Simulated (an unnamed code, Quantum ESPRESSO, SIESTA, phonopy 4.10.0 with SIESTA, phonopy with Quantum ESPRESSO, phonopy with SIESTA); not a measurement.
# K3SF (Pm-3m): what a setting does to phonons from forces, part 2 of 2

Wanted: convergence of finite-displacement phonons of K3SF (Pm-3m).

Quantum ESPRESSO 7.5; DFT LDA, scalar-relativistic, plane waves, JTH PAW pseudopotentials (first level; the others are named where they enter).

So far, highest optical zone-centre mode (no LO-TO term) (cm⁻¹): step 5 (from forces to phonons, Quantum ESPRESSO LDA (own cell)) 270; step 10 (force constants by phonopy, shift 0.001 Å) 320; step 13 (force constants by phonopy, shift 0.005 Å) 319; step 16 (force constants by phonopy, shift 0.05 Å) 320; step 19 (from forces to phonons, shift 0.1 Å) 322.

The structure was built from a prototype and need not be the compound's stable phase.

**21. Displaced cells, shift 0.2 Å**

The input, forces.py:

```python
import os
import numpy as np
from ase.io import read, write
from ase.units import Rydberg
from ase.calculators.siesta import Siesta
from ase.calculators.siesta.parameters import Species
from glob import glob

def calculator(label):
    return Siesta(label='siesta', directory=label, command='mpirun -n 4 siesta < PREFIX.fdf > PREFIX.out', xc='PW92', basis_set='TZP',
                  energy_shift=0.002 * Rydberg, mesh_cutoff=800 * Rydberg, spin='non-polarized', pseudo_path=os.path.abspath('pseudo'), symlink_pseudos=True,
                  species=[Species(symbol=e, basis_set='TZP', pseudopotential=e + '.psml') for e in ['F', 'S', 'K']],
                  fdf_arguments={'kgrid.MonkhorstPack': ['4 0 0 0.0', '0 4 0 0.0', '0 0 4 0.0'], 'SCF.DM.Tolerance': 1e-6, 'MaxSCFIterations': 200, 'SCF.MustConverge': True,
                                 'ElectronicTemperature': '0.01 eV', 'SCF.Mixer.Weight': 0.2, 'SCF.Mixer.History': 8, 'Diag.ParallelOverK': True,
                                 'Grid.CellSampling': ['0.5 0.5 0.0', '0.5 0.0 0.5', '0.0 0.5 0.5']})

forces = []
for name in sorted(glob('POSCAR-*')):
    atoms = read(name, format='vasp')
    atoms.calc = calculator(name.replace('POSCAR', 'disp'))
    forces.append(atoms.get_forces())
    print(name, 'energy', round(atoms.get_potential_energy(), 6), 'eV  largest force', round(float(abs(forces[-1]).max()), 5), 'eV/A', flush=True)
np.save('forces.npy', np.array(forces))
```

The input, POSCAR:

```
F  S  K 
 1.0000000000000000
     5.7706613999999963    0.0000000000000000    0.0000000000000000
     0.0000000000000000    5.7706613999999963    0.0000000000000000
     0.0000000000000000    0.0000000000000000    5.7706613999999963
 F   S   K  
   1   1   3
Direct
  0.0000000000000000  0.0000000000000000  0.0000000000000000
  0.5000000000000000  0.5000000000000000  0.5000000000000000
  0.5000000000000000  0.5000000000000000  0.0000000000000000
  0.5000000000000000  0.0000000000000000  0.5000000000000000
  0.0000000000000000  0.5000000000000000  0.5000000000000000
```

The input, displace.py:

```python
import phonopy
from phonopy.interface.calculator import read_crystal_structure, write_supercells_with_displacements

cell, info = read_crystal_structure('POSCAR', interface_mode='vasp')
ph = phonopy.Phonopy(cell, supercell_matrix=[1, 1, 1], primitive_matrix='P')
ph.generate_displacements(distance=0.2)
write_supercells_with_displacements('vasp', ph.supercell, ph.supercells_with_displacements)
ph.save('phonopy_disp.yaml')
print(len(ph.supercells_with_displacements), 'displaced supercells of', len(ph.supercell), 'atoms')
```

On the command line:

```sh
> python displace.py
> python forces.py
```

The largest force components lie between 0.10 and 1.4 eV/Å.

**22. Force constants by phonopy, shift 0.2 Å**

The input, phonons.py:

```python
import numpy as np
import phonopy

ph = phonopy.load('phonopy_disp.yaml', produce_fc=False, is_nac=False)
f = np.load('forces.npy')
ph.forces = f - f.mean(axis=1, keepdims=True)
ph.produce_force_constants()
ph.symmetrize_force_constants()
ph.run_qpoints([[0, 0, 0]])
print('THz', np.round(ph.qpoints.frequencies[0], 3))
ph.set_irreps([0, 0, 0], degeneracy_tolerance=0.05)
ph.show_irreps()
```

On the command line:

```sh
> python phonons.py
```

The highest optical mode goes from 270 cm⁻¹ in the first run to 328 cm⁻¹ in the same cell.

**23. Side by side: Quantum ESPRESSO LDA JTH PAW 50 (own cell) and SIESTA LDA TZP, shift 0.2 A**

Numbers from this step:

- root-mean-square difference: 33.18 cm⁻¹
- largest difference: 58.06 cm⁻¹

Optical modes, paired by symmetry label. Frequencies side by side, by row:

| q (reciprocal lattice) | mode | Quantum ESPRESSO LDA JTH PAW 50 (own cell) (cm⁻¹) | SIESTA LDA TZP, shift 0.2 A (cm⁻¹) |
| --- | --- | --- | --- |
| 0 0 0 | 1 | -108.8 | -105.8 |
| 0 0 0 | 2 | -108.8 | -105.8 |
| 0 0 0 | 3 | -108.8 | -105.8 |
| 0 0 0 | 4 | -53.42 | -84.72 |
| 0 0 0 | 5 | -53.42 | -84.72 |
| 0 0 0 | 6 | -53.42 | -84.72 |
| 0 0 0 | 10 | 100.6 | 107.2 |
| 0 0 0 | 11 | 100.6 | 107.2 |
| 0 0 0 | 12 | 100.6 | 107.2 |
| 0 0 0 | 13 | 270 | 328 |
| 0 0 0 | 14 | 270 | 328 |
| 0 0 0 | 15 | 270 | 328 |

The largest difference on the solved modes is 58.1 cm⁻¹, 22 % of the first level's highest frequency, on a mode that goes from 270 to 328 cm⁻¹.

**24. All levels side by side**

Results are set side by side.

Optical modes at the zone centre, no LO-TO term. Levels:

| level | volume (Å³/atom) | highest (cm⁻¹) | median (cm⁻¹) | lowest optical (cm⁻¹) | imaginary modes |
| --- | --- | --- | --- | --- | --- |
| Quantum ESPRESSO LDA JTH PAW 50 (own cell) | 38.43 | 270 | 23.6 | -108.8 | 6 |
| SIESTA LDA TZP, shift 0.02 A | 38.43 | 319.4 | 9.4 | -107.6 | 6 |
| SIESTA LDA TZP, shift 0.001 A | 38.43 | 319.6 | 9.3 | -107.9 | 6 |
| SIESTA LDA TZP, shift 0.005 A | 38.43 | 319.2 | 8.9 | -108.2 | 6 |
| SIESTA LDA TZP, shift 0.05 A | 38.43 | 320.1 | 10.2 | -105.3 | 6 |
| SIESTA LDA TZP, shift 0.1 A | 38.43 | 321.7 | 10.6 | -105.2 | 6 |
| SIESTA LDA TZP, shift 0.2 A | 38.43 | 328 | 11.2 | -105.8 | 6 |

The highest mode spans 270.0 to 328.0 cm⁻¹ over the rows.

**25. Outcome**

```yaml
space_group_after_relaxation: Pm-3m
highest_and_lowest_optical_mode_quantum_espresso_lda_jth_paw_50_own_cell: 270 and -109 cm⁻¹
highest_and_lowest_optical_mode_siesta_lda_tzp_shift_0p02_a: 319 and -108 cm⁻¹
highest_and_lowest_optical_mode_siesta_lda_tzp_shift_0p001_a: 320 and -108 cm⁻¹
highest_and_lowest_optical_mode_siesta_lda_tzp_shift_0p005_a: 319 and -108 cm⁻¹
highest_and_lowest_optical_mode_siesta_lda_tzp_shift_0p05_a: 320 and -105 cm⁻¹
highest_and_lowest_optical_mode_siesta_lda_tzp_shift_0p1_a: 322 and -105 cm⁻¹
highest_and_lowest_optical_mode_siesta_lda_tzp_shift_0p2_a: 328 and -106 cm⁻¹
highest_optical_zone_centre_mode_no_lo_to_term_first_level: 270.0 cm⁻¹
```

In words: Beside shift 0.02 A, shift 0.001 A, shift 0.005 A, shift 0.05 A and shift 0.1 A hold all modes within the tolerance of 3 cm⁻¹, while shift 0.2 A moves one by 8.6 cm⁻¹. Against the plane-wave reference shift 0.02 A misses by 11 % of its highest frequency (root mean square), an offset that the series doesn't resolve (program, basis, potentials). With Quantum ESPRESSO LDA the optical modes of K3SF at the zone centre run from 109i to 270 cm⁻¹, so the structure is a saddle point at this level. Without the LO-TO term the highest polar mode is the transverse one. Every level has imaginary modes at the zone centre, so this structure is a saddle point. All members share one cell. Only the limit of small shifts gives harmonic frequencies; anharmonic terms grow as the square of the shift, soonest in soft modes. Linewidths and thermal expansion are left out. The unnamed code's run uses PAW files made for PBE under another functional. The structure is a hypothetical one, built on a prototype.

[Host names and launcher messages were left out of these logs when they were recorded.]

[Logs are printed without paths, hosts, clocks, repeated set-up lines and the standing remarks that a program may print on its own settings, such as how far it seeks lower states.]

[Hosts, paths, dates, database ids (printed as entryN), source tags and the programs' standing remarks are cut or masked in the printed files.]
